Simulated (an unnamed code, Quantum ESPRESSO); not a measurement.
# Mg(0001), 4 layers against a metal electrode, part 4 of 5

Aim: potential against charge for Mg(0001), 4 layers facing a metal electrode, and the capacitance that follows.

Quantum ESPRESSO 7.5; plane-wave DFT, PBE, GBRV ultrasoft pseudopotentials; geometry by the unnamed code with PAW datasets.

So far. Step 8 (SCF with pw.x: charge 0.0535 e): The electrode's potential over the Fermi level goes from 6.020 to 8.332 eV, the far face's from 3.779 to 3.778 eV. Step 8 (SCF with pw.x: charge 0.0535 e): Gauss's law asks for a slope of 180.95 q/A = 1.085 eV/Å in the gap; the run gives 1.083.

**10. Ground state: constant Fermi level -5.0 eV**

GC-SCF turns the question round: the Fermi level is set (gcscf_mu, against the electrode) and the charge is found.

The input, mu0.in:

```
&control
  prefix = 'mu0'
  outdir = './out'
  pseudo_dir = './pseudo'
  calculation = 'scf'
  tprnfor = .true.
/
&system
  ibrav = 0
  nat = 4
  ntyp = 1
  ecutwfc = 40
  ecutrho = 200
  occupations = 'smearing'
  smearing = 'mv'
  degauss = 0.02
  assume_isolated = 'esm'
  esm_bc = 'bc3'
  lgcscf = .true.
  gcscf_mu = -5.0
/
&electrons
  conv_thr = 1e-07
  mixing_beta = 0.1
  electron_maxstep = 120
  mixing_mode = 'TF'
  diagonalization = 'rmm-davidson'
  diago_rmm_conv = .false.
  diago_full_acc = .true.
/
ATOMIC_SPECIES
  Mg  24.3050  mg_pbe_v1.4.uspp.F.UPF
CELL_PARAMETERS angstrom
  3.20999999997226 0.00000000000000 0.00000000000000
  1.60499999998613 2.77994154612402 0.00000000000000
  0.00000000000000 0.00000000000000 22.81956000000000
ATOMIC_POSITIONS crystal
  Mg  0.666666666667 0.666666666667 -0.106588784706
  Mg  0.000000000000 0.000000000000 0.007634276594
  Mg  0.666666666667 0.666666666667 0.122238692626
  Mg  0.000000000000 0.000000000000 0.238054947945
K_POINTS automatic
  12 12 1 0 0 0
```

On the command line:

```sh
> OMP_NUM_THREADS=1 mpirun -n 8 pw.x -nk 8 -in mu0.in > mu0.out
```

Output:

```text
[banner, memory and clock lines left out]
Program PWSCF v.7.5 starts
[citation notice left out]

[...]
Message from routine iosys:
[...]
Message from routine setup:
[...]
bravais-lattice index     =            0
     lattice parameter (alat)  =       6.0660  a.u.
     unit-cell volume          =    1374.1830 (a.u.)^3
     number of atoms/cell      =            4
     number of atomic types    =            1
     number of electrons       =        40.00
     number of Kohn-Sham states=           24
     kinetic-energy cutoff     =      40.0000  Ry
     charge density cutoff     =     200.0000  Ry
     scf convergence threshold =      1.0E-07
     mixing beta               =       0.1000
     number of iterations used =            8  TF        mixing
     Exchange-correlation=  SLA  PW   PBX  PBC
                           (   1   4   3   4   0   0   0)

     Effective Screening Medium Method
     Boundary Conditions: Vacuum-Slab-Metal
     total charge in unit cell        =   0.0000
     grid points for fit at edges     =        4

     >>>>> Grand-Canonical SCF is activated <<<<<
     Initial Total Charge  =     0.000000 e
     Target Fermi Energy   =    -5.000000 eV
     Thr. of Fermi Energy  =     0.010000 eV
     Wave-shift of Kerker  =     0.400000 bohr^-1
     Wave-shift of Hartree =     1.500000 bohr^-1
     Mixing Rate of Fermi  =     0.050000

[...]
PseudoPot. # 1 for Mg read from file:
     ./pseudo/mg_pbe_v1.4.uspp.F.UPF
     Pseudo is Ultrasoft, Zval = 10.0
     Generated by new atomic code, or converted to UPF format
     Using radial grid of  821 points,  7 beta functions with:
                l(1) =   0
                l(2) =   0
                l(3) =   0
                l(4) =   1
                l(5) =   1
                l(6) =   2
                l(7) =   2
     Q(r) pseudized with  8 coefficients,  rinner =    1.200   1.200   1.200
                                                       1.200   1.200

     atomic species   valence    mass     pseudopotential
     Mg               10.00    24.30500     Mg( 1.00)

      6 Sym. Ops. (no inversion) found

[...]
number of k points=    19  Marzari-Vanderbilt smearing, width (Ry)=  0.0200
[...]
Dense  grid:    65781 G-vectors     FFT dimensions: (  27,  27, 200)

     Smooth grid:    46985 G-vectors     FFT dimensions: (  25,  25, 180)

     Initial potential from superposition of free atoms

     starting charge      38.7991, renormalised to      40.0000

     negative rho (up, down):  5.616E-04 0.000E+00
     Starting wfcs are   20 randomized atomic wfcs +    4 random wfcs

     Self-consistent Calculation

     iteration #  1     ecut=    40.00 Ry     beta= 0.10
     Davidson diagonalization with overlap
     ethr =  1.00E-05,  avg # of iterations = 80.1

     negative rho (up, down):  5.285E-04 0.000E+00

     total energy              =    -501.54036927 Ry
     estimated scf accuracy    <       0.35003780 Ry

     total charge of GC-SCF    =       0.00268723 e
     the Fermi energy          =      -3.09774066 eV
                        (error :       1.90225934 eV)

     iteration #  2     ecut=    40.00 Ry     beta= 0.10
[...]
negative rho (up, down):  7.414E-04 0.000E+00

[...]
total energy              =    -501.17980004 Ry
     estimated scf accuracy    <       0.27443132 Ry

     total charge of GC-SCF    =       0.01842126 e
     the Fermi energy          =      -3.53685001 eV
                        (error :       1.46314999 eV)

     iteration #  3     ecut=    40.00 Ry     beta= 0.10
     RMM-DIIS diagonalization
[...]
negative rho (up, down):  7.335E-04 0.000E+00

[...]
total energy              =    -501.26320525 Ry
     estimated scf accuracy    <       0.02271698 Ry

     total charge of GC-SCF    =       0.01596183 e
     the Fermi energy          =      -5.59000053 eV
                        (error :       0.59000053 eV)

     iteration #  4     ecut=    40.00 Ry     beta= 0.10
     RMM-DIIS diagonalization
[...]
negative rho (up, down):  1.519E-03 0.000E+00

[...]
total energy              =    -501.26116435 Ry
     estimated scf accuracy    <       0.01726056 Ry

     total charge of GC-SCF    =       0.02098941 e
     the Fermi energy          =      -4.95120656 eV
                        (error :       0.04879344 eV)

     iteration #  5     ecut=    40.00 Ry     beta= 0.10
[...]
negative rho (up, down):  1.255E-03 0.000E+00

[...]
total energy              =    -501.24476631 Ry
     estimated scf accuracy    <       0.04050151 Ry

     total charge of GC-SCF    =       0.01647939 e
     the Fermi energy          =      -5.48871685 eV
                        (error :       0.48871685 eV)

     iteration #  6     ecut=    40.00 Ry     beta= 0.10
     RMM-DIIS diagonalization
[...]
negative rho (up, down):  1.225E-03 0.000E+00

[...]
total energy              =    -501.24922939 Ry
     estimated scf accuracy    <       0.00257304 Ry

     total charge of GC-SCF    =       0.01600223 e
     the Fermi energy          =      -5.00039156 eV
                        (error :       0.00039156 eV)

[...]
iteration # 14     ecut=    40.00 Ry     beta= 0.10
     RMM-DIIS diagonalization
     c_bands:  1 eigenvalues not converged
     c_bands:  1 eigenvalues not converged
     c_bands:  1 eigenvalues not converged
[...]
negative rho (up, down):  8.409E-04 0.000E+00

[...]
total energy              =    -501.24939773 Ry
     estimated scf accuracy    <       0.00000072 Ry

     total charge of GC-SCF    =       0.01501423 e
     the Fermi energy          =      -5.00270193 eV
                        (error :       0.00270193 eV)

     iteration # 15     ecut=    40.00 Ry     beta= 0.10
[...]
negative rho (up, down):  6.711E-04 0.000E+00

[...]
total energy              =    -501.24945839 Ry
     estimated scf accuracy    <       0.00000021 Ry

     total charge of GC-SCF    =       0.01492793 e
     the Fermi energy          =      -4.99961689 eV
                        (error :       0.00038311 eV)

     iteration # 16     ecut=    40.00 Ry     beta= 0.10
     RMM-DIIS diagonalization
     c_bands:  1 eigenvalues not converged
     c_bands:  1 eigenvalues not converged
     c_bands:  1 eigenvalues not converged
[...]
negative rho (up, down):  6.508E-04 0.000E+00

[...]
total energy              =    -501.24947096 Ry
     estimated scf accuracy    <       0.00000057 Ry

     total charge of GC-SCF    =       0.01494307 e
     the Fermi energy          =      -4.99889352 eV
                        (error :       0.00110648 eV)

     iteration # 17     ecut=    40.00 Ry     beta= 0.10
     RMM-DIIS diagonalization
     c_bands:  1 eigenvalues not converged
     c_bands:  1 eigenvalues not converged
     c_bands:  1 eigenvalues not converged
[...]
negative rho (up, down):  3.467E-05 0.000E+00

[...]
End of self-consistent calculation

          k = 0.0000 0.0000 0.0000 (  5775 PWs)   bands (ev):

   -81.2351 -81.2160 -80.9698 -80.9552 -48.0251 -48.0055 -47.9804 -47.9804
   -47.9619 -47.9619 -47.7491 -47.7284 -47.7249 -47.7249 -47.7102 -47.7102
   -11.5460 -10.7735  -9.4984  -7.7478  -5.9774  -3.7730  -2.1336  -1.2072

          k = 0.0000 0.0962 0.0000 (  5833 PWs)   bands (ev):

   -81.2350 -81.2159 -80.9697 -80.9550 -48.0249 -48.0053 -47.9819 -47.9808
   -47.9634 -47.9623 -47.7488 -47.7288 -47.7260 -47.7253 -47.7117 -47.7106
   -11.4104 -10.6388  -9.3648  -7.6148  -5.8512  -3.6458  -2.0038  -1.0767

[...]
the Fermi energy is    -5.0020 ev

!    total energy              =    -501.24959906 Ry
     estimated scf accuracy    <       0.00000006 Ry

!    total charge of GC-SCF    =       0.01468333 e
     smearing contrib. (-TS)   =      -0.00105724 Ry
     internal energy E=F+TS    =    -501.24854182 Ry

     The total energy is F=E-TS. E is the sum of the following terms:
     one-electron contribution =  -20008.19150668 Ry
     hartree contribution      =    9979.64716087 Ry
     xc contribution           =     -67.38926636 Ry
     ewald contribution        =    9594.69046637 Ry
     pot.stat. contrib. (-muN) =      -0.00539603 Ry

     convergence has been achieved in  17 iterations

     Forces acting on atoms (cartesian axes, Ry/au):

     atom    1 type  1   force =     0.00000000    0.00000000   -0.00051653
     atom    2 type  1   force =     0.00000000    0.00000000    0.00214057
     atom    3 type  1   force =     0.00000000    0.00000000   -0.00030954
     atom    4 type  1   force =     0.00000000    0.00000000    0.00047325

     Total force =     0.002273     Total SCF correction =     0.003550
     SCF correction compared to forces is large: reduce conv_thr to get better values

[...]
```

Numbers from this step:

```
Fermi energy                                                   : -5.002 eV
vacuum line at the lower end of the cell, over the Fermi level : 3.830 eV
slope of the potential above                                   : 0.2976 eV/Å
vacuum line at the upper end of the cell, over the Fermi level : 5.002 eV
charge found by GC-SCF                                         : 0.01468 e
```

The potential energy, planar mean oscillates, so the rows of the table below give means over windows of 1 Å about each position, cut where the curve ends. Its maxima inside the range that stand out by 2 % of the span (Å: eV): -1.1: 0.994, 1.5: 1.04, 4.1: 1.09. Its minima: -2.4: -10.9, 0.2: -10.7, 2.7: -10.8, 5.5: -10.9.

Electrostatic potential energy of an electron; zero at the Fermi level. The potential energy, planar mean by z; means over each step:

| z (Å) | potential energy, planar mean (eV) |
| --- | --- |
| -11 | 3.83 |
| -10 | 3.83 |
| -9 | 3.83 |
| -8 | 3.83 |
| -7 | 3.83 |
| -6 | 3.81 |
| -5 | 3.67 |
| -4 | 2.50 |
| -3 | -4.41 |
| -2 | -5.84 |
| -1 | 0.157 |
| 0 | -7.89 |
| 1 | -1.70 |
| 2 | -2.01 |
| 3 | -7.70 |
| 4 | 0.301 |
| 5 | -5.86 |
| 6 | -4.46 |
| 7 | 2.51 |
| 8 | 3.86 |
| 9 | 4.27 |
| 10 | 4.58 |
| 11 | 4.85 |

Gauss's law asks for a slope of 180.95 q/A = 0.298 eV/Å in the gap; the run gives 0.298.

**11. Self-consistent run: constant Fermi level -3.0 eV**

mu1.in, as its differences from the input of step 10:

```diff
@@ -1,3 +1,3 @@
 &control
-  prefix = 'mu0'
+  prefix = 'mu1'
   outdir = './out'
@@ -19,3 +19,3 @@
   lgcscf = .true.
-  gcscf_mu = -5.0
+  gcscf_mu = -3.0
 /
```

On the command line:

```sh
> OMP_NUM_THREADS=1 mpirun -n 8 pw.x -nk 8 -in mu1.in > mu1.out
```

Output:

```text
[banner, memory and clock lines left out]
Program PWSCF v.7.5 starts
[...]
Message from routine iosys:
[...]
Message from routine setup:
[...]
number of electrons       =        40.00
     number of Kohn-Sham states=           24
     kinetic-energy cutoff     =      40.0000  Ry
     charge density cutoff     =     200.0000  Ry
[...]
number of k points=    19  Marzari-Vanderbilt smearing, width (Ry)=  0.0200
[...]
Dense  grid:    65781 G-vectors     FFT dimensions: (  27,  27, 200)
[...]
negative rho (up, down):  5.616E-04 0.000E+00
     Starting wfcs are   20 randomized atomic wfcs +    4 random wfcs
[...]
negative rho (up, down):  5.343E-04 0.000E+00
[...]
estimated scf accuracy    <       0.34905718 Ry
[...]
the Fermi energy          =      -2.99774066 eV
[...]
negative rho (up, down):  9.435E-04 0.000E+00
[...]
estimated scf accuracy    <       0.27600591 Ry
[...]
the Fermi energy          =      -3.01400652 eV
[...]
negative rho (up, down):  8.301E-04 0.000E+00
[...]
estimated scf accuracy    <       0.02394114 Ry
[...]
the Fermi energy          =      -3.13121286 eV
[...]
negative rho (up, down):  1.948E-03 0.000E+00
[...]
estimated scf accuracy    <       0.41026858 Ry
[...]
the Fermi energy          =      -3.09960839 eV
[...]
negative rho (up, down):  1.841E-03 0.000E+00
[...]
estimated scf accuracy    <       0.00745070 Ry
[...]
the Fermi energy          =      -3.17441601 eV
[...]
negative rho (up, down):  2.075E-03 0.000E+00
[...]
estimated scf accuracy    <       0.02960421 Ry
[...]
the Fermi energy          =      -3.03335525 eV
[...]
negative rho (up, down):  2.130E-03 0.000E+00
[...]
estimated scf accuracy    <       0.00597075 Ry
[...]
the Fermi energy          =      -3.01187579 eV
[...]
negative rho (up, down):  2.352E-03 0.000E+00
[...]
estimated scf accuracy    <       0.00578176 Ry
[...]
the Fermi energy          =      -3.02323999 eV
[...]
negative rho (up, down):  2.382E-03 0.000E+00
[...]
estimated scf accuracy    <       0.00056259 Ry
[...]
the Fermi energy          =      -3.02986368 eV
[...]
negative rho (up, down):  2.246E-03 0.000E+00
[...]
estimated scf accuracy    <       0.00000676 Ry
[...]
the Fermi energy          =      -3.05654138 eV
[...]
negative rho (up, down):  2.147E-03 0.000E+00
[...]
estimated scf accuracy    <       0.00007109 Ry
[...]
the Fermi energy          =      -3.06504203 eV
[...]
negative rho (up, down):  2.089E-03 0.000E+00
[...]
estimated scf accuracy    <       0.00002378 Ry
[...]
the Fermi energy          =      -3.04107860 eV
[...]
negative rho (up, down):  2.010E-03 0.000E+00
[...]
estimated scf accuracy    <       0.00000449 Ry
[...]
the Fermi energy          =      -3.01235891 eV
[...]
negative rho (up, down):  1.782E-03 0.000E+00
[...]
estimated scf accuracy    <       0.00000835 Ry
[...]
the Fermi energy          =      -3.01811379 eV
[...]
negative rho (up, down):  1.724E-03 0.000E+00
[...]
estimated scf accuracy    <       0.00000255 Ry
[...]
the Fermi energy          =      -3.02595674 eV
[...]
negative rho (up, down):  1.643E-03 0.000E+00
[...]
estimated scf accuracy    <       0.00000137 Ry
[...]
the Fermi energy          =      -3.02411814 eV
[...]
negative rho (up, down):  1.356E-03 0.000E+00
[...]
estimated scf accuracy    <       0.00000112 Ry
[...]
the Fermi energy          =      -3.02058323 eV
[...]
negative rho (up, down):  1.218E-03 0.000E+00
[...]
estimated scf accuracy    <       0.00000022 Ry
[...]
the Fermi energy          =      -3.01747419 eV
[...]
negative rho (up, down):  1.100E-03 0.000E+00
[...]
estimated scf accuracy    <       0.00000012 Ry
[...]
the Fermi energy          =      -3.00999829 eV
[...]
negative rho (up, down):  2.786E-05 0.000E+00
[...]
the Fermi energy is    -3.0072 ev
!    total energy              =    -501.24944356 Ry
     estimated scf accuracy    <       0.00000008 Ry
!    total charge of GC-SCF    =      -0.00975643 e
     smearing contrib. (-TS)   =      -0.00099006 Ry
     internal energy E=F+TS    =    -501.24845350 Ry
[...]
one-electron contribution =  -20014.09860251 Ry
     hartree contribution      =    9985.55472423 Ry
     xc contribution           =     -67.39719285 Ry
     ewald contribution        =    9594.69046637 Ry
[...]
convergence has been achieved in  20 iterations
[...]
Total force =     0.002422     Total SCF correction =     0.002520
[...]
```

Read from the output:

* Fermi energy: -3.007 eV
* vacuum line at the lower end of the cell, over the Fermi level: 3.839 eV
* slope of the potential above: -0.1968 eV/Å
* vacuum line at the upper end of the cell, over the Fermi level: 3.008 eV
* charge found by GC-SCF: -0.009756 e

Gauss's law asks for a slope of 180.95 q/A = -0.198 eV/Å in the gap; the run gives -0.197.

(Part 4 of 5 ends here.)

[Logs are printed without paths, hosts, clocks, repeated set-up lines and the standing remarks that a program may print on its own settings, such as how far it seeks lower states.]

[Hosts, paths, dates, database ids (printed as entryN), source tags and the programs' standing remarks are cut or masked in the printed files.]

[Maps of the electrostatic potential energy from the unnamed code leave out the sawtooth potential of an applied field or a dipole correction, so their vacuum need not be flat; planar profiles and work functions include it.]
